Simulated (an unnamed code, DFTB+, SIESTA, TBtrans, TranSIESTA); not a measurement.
# bicyclooctanedithiolate between two Ag chains (relaxed at zero bias, lead layers held): electron transport, part 2 of 7

Aim: how much does the transmission of bicyclooctanedithiolate between two Ag chains (relaxed at zero bias, lead layers held) hang on the level of theory? The current runs along the third cell vector; the first and last atoms are layers of the leads.

SIESTA 5.4.2, the unnamed code, TranSIESTA 5.4.2, TBtrans 5.4.2 and DFTB+ 25.1; PBE, numerical atomic orbitals (DZP), PseudoDojo norm-conserving files converted to PSML; other levels are named step by step (the session's first sound run).

So far. Step 2 (Relaxing the channel): The path lists 23 of the run's 24 geometries; the energy of the last one is missing from the table. From the first geometry to the last the energy changes by -0.502 eV.

**4. One principal layer of the lead**

This step: PBE, numerical atomic orbitals (DZP), PseudoDojo norm-conserving files converted to PSML; periodic bulk run (SIESTA 5.4.2).

System of this step: principal layer of the lead. The cell holds 3 atoms: 3 Ag. Its edges and angles: a = 11.342 Å, b = 11.898 Å, c = 7.980 Å, α = 90.0°, β = 90.0°, γ = 90.0°. Vacuum lies along a and b. The structure's axis is c.

The half-infinite leads enter through self-energies, which come from the Hamiltonian of one bulk principal layer. This run also gives the lead's Fermi level, to which the junction is matched.

ELEC.fdf reads:

```
SystemLabel ELEC
NumberOfAtoms 3
NumberOfSpecies 4
%block ChemicalSpeciesLabel
  1 47 Ag
  2 16 S
  3 1 H
  4 6 C
%endblock ChemicalSpeciesLabel
LatticeConstant 1.0 Ang
%block LatticeVectors
  11.342042 0.000000 0.000000
  0.000000 11.897558 0.000000
  0.000000 0.000000 7.980000
%endblock LatticeVectors
AtomicCoordinatesFormat Ang
%block AtomicCoordinatesAndAtomicSpecies
  5.671021 5.948779 1.330000 1
  5.671021 5.948779 3.990000 1
  5.671021 5.948779 6.650000 1
%endblock AtomicCoordinatesAndAtomicSpecies
XC.Functional GGA
XC.Authors PBE
PAO.BasisSize DZP
PAO.EnergyShift 0.01 Ry
PAO.SplitNorm 0.15
Mesh.Cutoff 300 Ry
ElectronicTemperature 300 K
Spin non-polarized
MaxSCFIterations 200
SCF.MustConverge true
SCF.DM.Tolerance 0.0001
SCF.H.Tolerance 0.001 eV
SCF.Mixer.Method Pulay
SCF.Mixer.Weight 0.1
SCF.Mixer.History 10
WriteMullikenPop 1
%block kgrid.MonkhorstPack
  1 0 0 0.0
  0 1 0 0.0
  0 0 38 0.0
%endblock kgrid.MonkhorstPack
Diag.ParallelOverK true
TS.HS.Save true
TS.DE.Save true
```

On the command line:

```
> OMP_NUM_THREADS=1 mpirun -n 2 siesta ELEC.fdf > dzp.lead.out
```

Output:

```text
[set-up: chosen lines alone; mixer, timer, moment and ruler lines and repeats of a warning are left out throughout]
                           *  WELCOME TO SIESTA  *
reinit: Reading from file ELEC.fdf
reinit: System Label: ELEC
Semicore shell(s) with  8 electrons included in the valence for Ag
%block PAO.Basis                 # Define Basis set
# WARNING: This information might be incomplete!
Ag                    5                    # Species label, number of l-shells
 n=4   0   1                         # n, l, Nzeta
   2.481
   1.000
 n=5   0   2                         # n, l, Nzeta
   6.899      5.057
   1.000      1.000
 n=4   1   1                         # n, l, Nzeta
   2.799
   1.000
 n=5   1   1                         # n, l, Nzeta
   6.899
   1.000
 n=4   2   2                         # n, l, Nzeta
   4.369      2.859
   1.000      1.000
S                     2                    # Species label, number of l-shells
 n=3   0   2                         # n, l, Nzeta
   4.449      3.085
   1.000      1.000
 n=3   1   2 P   1                   # n, l, Nzeta, Polarization, NzetaPol
   5.501      3.851
   1.000      1.000
H                     1                    # Species label, number of l-shells
 n=1   0   2 P   1                   # n, l, Nzeta, Polarization, NzetaPol
   5.233      3.529
   1.000      1.000
C                     2                    # Species label, number of l-shells
 n=2   0   2                         # n, l, Nzeta
   4.484      3.048
   1.000      1.000
 n=2   1   2 P   1                   # n, l, Nzeta, Polarization, NzetaPol
   5.436      3.692
   1.000      1.000
%endblock PAO.Basis
siesta: System type = chain
initatomlists: Number of atoms, orbitals, and projectors:      3    57    54
redata: Spin configuration                          = none
redata: Mesh Cutoff                                 =   300.0000 Ry
redata: Max. number of SCF Iter                     =      200
Total number of electrons:    57.000000
siesta: k-grid: Number of k-points = 20
Attempting to read DM from file... Failed...
InitMesh: MESH = 120 x 128 x 90 = 1382400
InitMesh: Mesh cutoff (required, used) =   300.000   309.373 Ry
[...]
iscf     Eharris(eV)        E_KS(eV)     FreeEng(eV)     dDmax    Ef(eV) dHmax(eV)
   scf:    1   -12604.166446   -12630.587321   -12630.607934  1.592521 -2.130431 16.296304
   scf:    2   -12648.560355   -12640.744756   -12640.755515  0.779216 -3.235622  8.904482
   scf:    3   -12646.078810   -12643.831433   -12643.834039  0.339066 -3.771335  3.560825
   scf:    4   -12644.610870   -12644.355900   -12644.358412  0.166084 -4.109616  0.269892
   scf:    5   -12644.359318   -12644.357764   -12644.360280  0.007562 -4.150793  0.128934
   scf:    6   -12644.358642   -12644.358288   -12644.360808  0.005810 -4.184847  0.021031
   scf:    7   -12644.358315   -12644.358306   -12644.360825  0.001095 -4.188791  0.001084
mix: Pulay -- inversion failed, > SVD [rank/size] 4 / 6
   scf:    8   -12644.358306   -12644.358306   -12644.360825  0.000030 -4.188845  0.000478
SCF Convergence by DM+H criterion
max |DM_out - DM_in|         :     0.0000302611
max |H_out - H_in|      (eV) :     0.0004779047
SCF cycle converged after 8 iterations
[...]
siesta: E_KS(eV) =           -12644.3583
[...]
Max    0.000000    constrained
[...]
siesta: Final energy (eV):
siesta:  Band Struct. =   -1813.912310
siesta:       Kinetic =    4360.586603
siesta:       Hartree =   10858.308175
siesta:         Edftu =       0.000000
siesta:       Eso     =       0.000000
siesta:    Ext. field =       0.000000
siesta:         Exch. =   -1791.401971
siesta:         Corr. =    -100.484598
siesta:     Bulk bias =       0.000000
siesta:   Exch.-corr. =   -1891.886570
siesta:  Ion-electron =  -26307.706899
siesta:       Ion-ion =     336.340385
siesta:       Ekinion =       0.000000
siesta: D3 dispersion =       0.000000
siesta:         Total =  -12644.358306
siesta:         Fermi =      -4.188845
[...]
WARNING: BASIS_ENTHALPY and BASIS_HARRIS_ENTHALPY files are deprecated. They will be removed in future releases.
[...]
Mulliken Atomic Populations:
Atom #   charge [q] valence [e]  Species
     1     0.000000   19.000000  Ag
     2    -0.000000   19.000000  Ag
     3    -0.000000   19.000000  Ag
--------------------
 Total    -0.000000
[...]
Job completed
Job completed
```

This step gave:

* free energy: -12644.3608 eV
* Fermi energy: -4.189 eV
* orbitals: 57
* largest coupling past the next principal layer: 0 eV

SIESTA lists orbital radii in bohr. The longest on the lead's atoms, 6.90 bohr, is 3.65 Å, so two such orbitals overlap up to 7.30 Å; the nearest atoms of layers two apart are 10.64 Å apart. The projectors of the pseudopotentials let the Hamiltonian reach a little farther than the overlap.

The open system couples each principal layer to its neighbours alone. The stored Hamiltonian has no element past the next layer.

[end of part 2 of 7]

[Logs are printed without paths, hosts, clocks, repeated set-up lines and the standing remarks that a program may print on its own settings, such as how far it seeks lower states.]

[Hosts, paths, dates, database ids (printed as entryN), source tags and the programs' standing remarks are cut or masked in the printed files.]

[The hand estimate by Mott's formula is printed only where it lies within 25 % of the full integral.]
